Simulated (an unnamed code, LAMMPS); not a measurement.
# Relaxing glassy 61Al2O3-39P2O5 (mol %) (104 atoms), part 3 of 3

Wanted: the relaxed structure of glassy 61Al2O3-39P2O5 (mol %) (104 atoms) and its electronic structure.

unnamed code; Kohn-Sham DFT, PBE, PAW (set soft_2), plane waves.

The cell: 22 Al, 14 P and 68 O. The quench rate of 50 K/ps is many orders above laboratory rates. The network of bonds at the start is that of the classical potential that made the cell. The Brillouin zone is sampled at Γ only, in a cell whose shortest periodic width is 11 Å.

So far, density (g/cm³): step 5 (distances and neighbours after relaxation) 2.78.

### 6. Single point at the relaxed geometry

The electronic structure is read at the final geometry, in a run of its own.

Contents of input.yaml:

```yaml
crystal:
  lattice:
    - [10.80682, 0.0, 0.0]
    - [0.0, 10.80682, 0.0]
    - [0.0, 0.0, 10.80682]
  atoms:
    - { symbol: Al, position: [0.16768, 0.13303, 0.23904] }
    - { symbol: Al, position: [0.89369, 0.97817, 0.90432] }
    - { symbol: Al, position: [0.55633, 0.46985, 0.00619] }
    - { symbol: Al, position: [0.98866, 0.80883, 0.14219] }
    - { symbol: Al, position: [0.38103, 0.90111, 0.84848] }
    - { symbol: Al, position: [0.4488, 0.1741, 0.83328] }
    - { symbol: Al, position: [0.45006, 0.83785, 0.43948] }
    - { symbol: Al, position: [0.63892, 0.00941, 0.46659] }
    - { symbol: Al, position: [0.46769, 0.5345, 0.47048] }
    - { symbol: Al, position: [0.92236, 0.99398, 0.36328] }
    - { symbol: Al, position: [0.89666, 0.25813, 0.25066] }
    - { symbol: Al, position: [0.08054, 0.12641, 0.57092] }
    - { symbol: Al, position: [0.02875, 0.79189, 0.68734] }
    - { symbol: Al, position: [0.65484, 0.79792, 0.81682] }
    - { symbol: Al, position: [0.84802, 0.98276, 0.65958] }
    - { symbol: Al, position: [0.75123, 0.74953, 0.57274] }
    - { symbol: Al, position: [0.53323, 0.7627, 0.0694] }
    - { symbol: Al, position: [0.36322, 0.06603, 0.58992] }
    - { symbol: Al, position: [0.87025, 0.42674, 0.70854] }
    - { symbol: Al, position: [0.9084, 0.51096, 0.14931] }
    - { symbol: Al, position: [0.31384, 0.56992, 0.07897] }
    - { symbol: Al, position: [0.71001, 0.88642, 0.25527] }
    - { symbol: P, position: [0.24257, 0.66013, 0.81046] }
    - { symbol: P, position: [0.16747, 0.83752, 0.44132] }
    - { symbol: P, position: [0.59625, 0.25395, 0.20419] }
    - { symbol: P, position: [0.00965, 0.38395, 0.46911] }
    - { symbol: P, position: [0.38511, 0.2741, 0.3991] }
    - { symbol: P, position: [0.69631, 0.21419, 0.6633] }
    - { symbol: P, position: [0.79061, 0.58056, 0.92923] }
    - { symbol: P, position: [0.26722, 0.89022, 0.10698] }
    - { symbol: P, position: [0.41622, 0.44419, 0.74375] }
    - { symbol: P, position: [0.12604, 0.59254, 0.30397] }
    - { symbol: P, position: [0.68311, 0.61537, 0.30881] }
    - { symbol: P, position: [0.24499, 0.28508, 0.00753] }
    - { symbol: P, position: [0.03073, 0.22972, 0.84314] }
    - { symbol: P, position: [0.63503, 0.04448, 0.03616] }
    - { symbol: O, position: [0.58176, 0.52447, 0.34902] }
    - { symbol: O, position: [0.28352, 0.21442, 0.32399] }
    - { symbol: O, position: [0.9436, 0.86887, 0.00654] }
    - { symbol: O, position: [0.51291, 0.81851, 0.90693] }
    - { symbol: O, position: [0.47694, 0.59833, 0.07125] }
    - { symbol: O, position: [0.31781, 0.77116, 0.76539] }
    - { symbol: O, position: [0.70538, 0.69486, 0.9419] }
    - { symbol: O, position: [0.15455, 0.80725, 0.13784] }
    - { symbol: O, position: [0.07073, 0.90536, 0.36566] }
    - { symbol: O, position: [0.49995, 0.47496, 0.8544] }
    - { symbol: O, position: [0.00119, 0.12558, 0.27484] }
    - { symbol: O, position: [0.76052, 0.92177, 0.81181] }
    - { symbol: O, position: [0.8972, 0.34117, 0.39656] }
    - { symbol: O, position: [0.25585, 0.00778, 0.18556] }
    - { symbol: O, position: [0.14494, 0.6879, 0.40662] }
    - { symbol: O, position: [0.27265, 0.92634, 0.96889] }
    - { symbol: O, position: [0.24098, 0.57052, 0.22666] }
    - { symbol: O, position: [0.43509, 0.68606, 0.47627] }
    - { symbol: O, position: [0.01401, 0.62888, 0.22023] }
    - { symbol: O, position: [0.98164, 0.93584, 0.75334] }
    - { symbol: O, position: [0.40698, 0.21471, 0.52383] }
    - { symbol: O, position: [0.57573, 0.89648, 0.35117] }
    - { symbol: O, position: [0.90686, 0.59773, 0.01092] }
    - { symbol: O, position: [0.87584, 0.85723, 0.25196] }
    - { symbol: O, position: [0.38087, 0.0418, 0.75587] }
    - { symbol: O, position: [0.09328, 0.47095, 0.37656] }
    - { symbol: O, position: [0.54147, 0.34572, 0.11236] }
    - { symbol: O, position: [0.21543, 0.05404, 0.53628] }
    - { symbol: O, position: [0.93824, 0.3356, 0.82401] }
    - { symbol: O, position: [0.80642, 0.13685, 0.71176] }
    - { symbol: O, position: [0.7182, 0.47003, 0.9868] }
    - { symbol: O, position: [0.7588, 0.03044, 0.33886] }
    - { symbol: O, position: [0.78179, 0.53832, 0.24419] }
    - { symbol: O, position: [0.95745, 0.36339, 0.14881] }
    - { symbol: O, position: [0.73448, 0.68639, 0.41961] }
    - { symbol: O, position: [0.37036, 0.41421, 0.40602] }
    - { symbol: O, position: [0.48196, 0.47265, 0.62294] }
    - { symbol: O, position: [0.51754, 0.24983, 0.32612] }
    - { symbol: O, position: [0.15031, 0.82599, 0.57932] }
    - { symbol: O, position: [0.35066, 0.20106, 0.96728] }
    - { symbol: O, position: [0.10724, 0.67096, 0.77193] }
    - { symbol: O, position: [0.24865, 0.64499, 0.95163] }
    [... 20 atom lines left out ...]
    - { symbol: O, position: [0.74256, 0.34951, 0.64557] }
    - { symbol: O, position: [0.90538, 0.73569, 0.60796] }
    - { symbol: O, position: [0.59047, 0.21759, 0.75882] }
    - { symbol: O, position: [0.3859, 0.8142, 0.13815] }
    - { symbol: O, position: [0.57466, 0.11958, 0.15241] }
    - { symbol: O, position: [0.1456, 0.30594, 0.90165] }
kpoints:
  mp_grid: { grid: [1, 1, 1] }
hamiltonian:
  xc: pbe
scf:
  occupations: { method: fixed }
output:
  forces: true
  stress: true
  populations: true
  dos:
    method: { smearing: { sigma: 0.08 } }
    de: 0.1
    projected: { site_lists: { Al: [Al], O: [O], P: [P] } }
  eigenvalues: true
  write_density: true
  write_potential: true
  volumetric_format: npy
```

Command:

```sh
> dft run input.yaml --threads 4 --pin off --max-ram 8192MiB --backend cpu --events-out ev --progress --plain --runs-dir out
```

Numbers of over 12 decimals in the logs are rounded to 6 here.

Log:

```text
[...]
Crystal: 104 atoms, lattice volume = 1262.100 Å³
Basis set: ecut = 420 eV, 24837 PW (Γ), exchange–correlation on 150×150×150 points (8 copies of the dense FFT grid, shifted against one another)
Bands: 376, of which v1, the nominal top of the filled ones, is band 272 counted from 1 (271 counted from 0)
Symmetry: 1 space group operations
[...]
k-points: 1
[...]
SCF iter   1: F=—  HF=-61084.804723 eV  |F-HF|=—  |Δ(HF+E_count)|=         —  Δρ=2.35e-3  dr2=7.01e-2  ethr=1.77e-3  ⟨swp⟩=6.0  Hψ=1503  notcnv=0  defer=101
[...]
SCF iter   9: F=-61084.814176 eV  HF=-61084.814176 eV  |F-HF|=2.23e-8  |Δ(HF+E_count)|=   1.23e-8  Δρ=1.45e-6  dr2=2.62e-8  ethr=1.84e-11  ⟨swp⟩=25.0  Hψ=4443  notcnv=0
SCF 1 converged in 9 iterations: F = -61084.814176 eV  dr2 = 2.62e-8
[...]
SCF converged after 9 iterations
Free energy (F): -61084.814176 eV
[...]
Internal energy: -61084.814176 eV  (E = F + TS)
E sigma→0 (E₀):  -61084.814176 eV
Fermi energy:    4.276683 eV
[...]
--- Forces (eV/Å), atoms counted from 1 ---
  atom   1  Al     0.00018742     0.00104904     0.00584314
  atom   2  Al     0.00183743     0.00248310    -0.00050825
  atom   3  Al    -0.01361262     0.00462561     0.00475517
  atom   4  Al     0.00859207    -0.00144212     0.00642486
  atom   5  Al    -0.00666323    -0.00176772    -0.00095251
  atom   6  Al    -0.00169961    -0.00248189    -0.00386491
  atom   7  Al    -0.00550767     0.01371560     0.00657287
  atom   8  Al    -0.00841809    -0.00975967     0.00162994
  atom   9  Al    -0.00937783     0.00266261    -0.00453737
  atom  10  Al     0.00599162     0.00099261     0.00283605
  atom  11  Al     0.00251693    -0.00038662    -0.00094945
  atom  12  Al     0.00379561    -0.00773254    -0.00716418
  atom  13  Al     0.00317777     0.00776281    -0.00429806
  atom  14  Al    -0.00433671     0.00531424    -0.00288712
[...]
atom 103  O     -0.00633856     0.00246044    -0.00258785
  atom 104  O      0.01212127     0.00094300     0.01021008
  max |Σ_I F_I| component: 7.39e-5 eV/Å
--- Stress (GPa, compression-positive) ---
        0.772904      -0.593459       1.426359
       -0.593453       1.660503       0.687639
        1.426352       0.687634       2.430577
  P = ⅓ Tr σ = 1.6213 GPa (16.213 kbar)
--- Band table (eV) ---
[...]
--- Löwdin populations: 104 sites ---
  site symbol       q [e]
     0     Al      1.5912
     1     Al      1.6732
     2     Al      1.6094
[...]
103      O      6.7214
  spilling = 0.013407 (of n_electrons = 544.000000)
```

Wall time 9.8 s (4 threads of Intel Xeon 6975P-C (Granite Rapids), shared host); peak memory 1.7 GiB.

The run gave:

```
free energy                                      : -61084.8142 eV
free energy per atom                             : -587.3540 eV/atom
SCF cycles                                       : 9
pressure                                         : 1.621 GPa
r.m.s. force component                           : 0.00447 eV/Å
longest force                                    : 0.02704 eV/Å
Fermi energy                                     : 4.277 eV
gap (highest filled to lowest empty level) : 3.802 eV
spilling of the projection                       : 0.01341
```

Löwdin charges by element and coordination (they lack the spilled electrons, 0.070 e an atom on average):

```
element  coordination  atoms  mean charge (e)  spread   least    most
     Al           all     22             1.36  0.0345    1.30    1.43
     Al             4     15             1.38  0.0258    1.33    1.43
     Al             5      7             1.32  0.0128    1.30    1.34
      O           all     68           -0.792  0.0509  -0.907  -0.712
      O             2     53           -0.781  0.0476  -0.907  -0.712
      O             3     15           -0.831  0.0417  -0.866  -0.747
      P           all     14             2.23  0.0189    2.18    2.26
```

States in the cell by windows of 1 eV, zero at the Fermi level; the larger projections on atomic orbitals stand beside the total:

```
from (eV)  to (eV)  total   O p
      -10       -9   11.9   7.5
       -9       -8   15.8  10.8
       -8       -7   27.2  19.4
       -7       -6   34.6  25.3
       -6       -5   28.6  22.9
       -5       -4   58.9  50.0
       -4       -3   64.8  58.3
       -3       -2   70.8  66.2
       -2       -1   57.1  54.5
       -1        0   25.0  23.6
        0        1    1.0   1.0
        1        3    0.0   0.0
        3        4    2.0   0.1
        4        5    0.0   0.0
```

The curve was stored every 0.10 eV, coarse against its broadening of 0.08 eV, so these counts are rough.

With fixed occupations the program's Fermi level is the highest filled level; weight inside the gap is the broadening of levels at its edges.

Between -23 and -10 eV lie 148 more states.

The levels nearest the highest filled one (over half full), pooled over k-points and spins:

```
level less the highest filled one (eV)  occupation
                                -0.467           2
                                -0.413           2
                                -0.378           2
                                -0.239           2
                                -0.141           2
                                     0           2
                                  3.80           0
                                  5.15           0
                                  5.17           0
                                  5.59           0
                                  5.62           0
                                  5.85           0
```

Mean Löwdin charges: Al +1.36, O -0.79, P +2.23 e (they miss 1.3 % of the electrons, so they add up to more than the cell's charge).

Local excerpt of 12 atoms (numbers count through the whole input) about O95, which has 3 bonded neighbours where the commonest count for O is 2; x, y, z are measured from there.

```
atom      x      y      z  distance (Å)  bonds  Löwdin charge (e)
 O95   0.00   0.00   0.00          0.00      3              -0.75
 P36   0.02   1.44  -0.67          1.59      4               2.18
Al22   0.83  -0.26   1.70          1.91      5               1.33
Al17  -1.08  -1.60  -0.31          1.96      5               1.33
O103  -0.63   2.26   0.59          2.42      2              -0.71
 O83   0.10  -2.09   1.22          2.42      3              -0.76
 O96   1.45   1.83  -0.92          2.51      2              -0.73
 O86  -1.02   1.61  -1.75          2.59      2              -0.75
 O40  -1.30  -1.00  -2.06          2.63      3              -0.86
 O58  -0.62  -0.16   2.74          2.81      3              -0.86
O102  -2.67  -1.04   0.43          2.90      2              -0.78
 O43   0.78  -2.33  -1.69          2.98      2              -0.77
```

The column of bonds counts only the pairs O-Al within 2.33 Å, O-P within 2.02 Å; other neighbours, such as metal atoms beside each other in a compound, aren't counted, and periodic images can show an atom twice.

### 7. Outcome

| Property | Result |
| --- | --- |
| energy change in the relaxation | -83.41 meV/atom |
| r.m.s. displacement | 0.2914 Å |
| largest displacement | 0.7306 Å |
| free energy per atom | -587.3540 eV/atom |
| pressure | 1.621 GPa |
| r.m.s. force component | 0.00447 eV/Å |
| gap (highest filled to lowest empty level) | 3.802 eV |
| wall time of the 3 DFT runs | 68 s |

In words: Relaxation lowers the energy by 83.4 meV/atom and moves atoms by 0.29 Å r.m.s.; the r.m.s. force component goes from 1.2 to 0.0045 eV/Å. By the final cutoffs 1 of 150 bonded pairs parted and 2 joined. From the first step to the last the energy fell by 8.674 eV, and the largest move was 0.73 Å (O60). The O-P bonds go from 1.532 Å (spread 0.037) to 1.547 Å (spread 0.042). By these cutoffs 68 % of Al atoms have 4, 78 % of O atoms have 2 and all P atoms have 4 bonded neighbours. 78 % of the oxygens bridge two formers (P and Al) and 0 % are non-bridging; 22 % join three. Between filled and empty levels lie 3.80 eV (at Γ alone); a semilocal functional tends to put such gaps too low. In a disordered cell it changes from sample to sample, and tail or defect levels can set it.

Caveats: The network of bonds at the start is that of the classical potential that made the cell; in DFT 1 of its 150 bonded pairs passed out of the cutoffs and 2 came within them. The pressure of 1.6 GPa shows the cell to be compressed for this functional.

[Logs are printed without paths, hosts, clocks, repeated set-up lines and the standing remarks that a program may print on its own settings, such as how far it seeks lower states.]

[Hosts, paths, dates, database ids (printed as entryN), source tags and the programs' standing remarks are cut or masked in the printed files.]
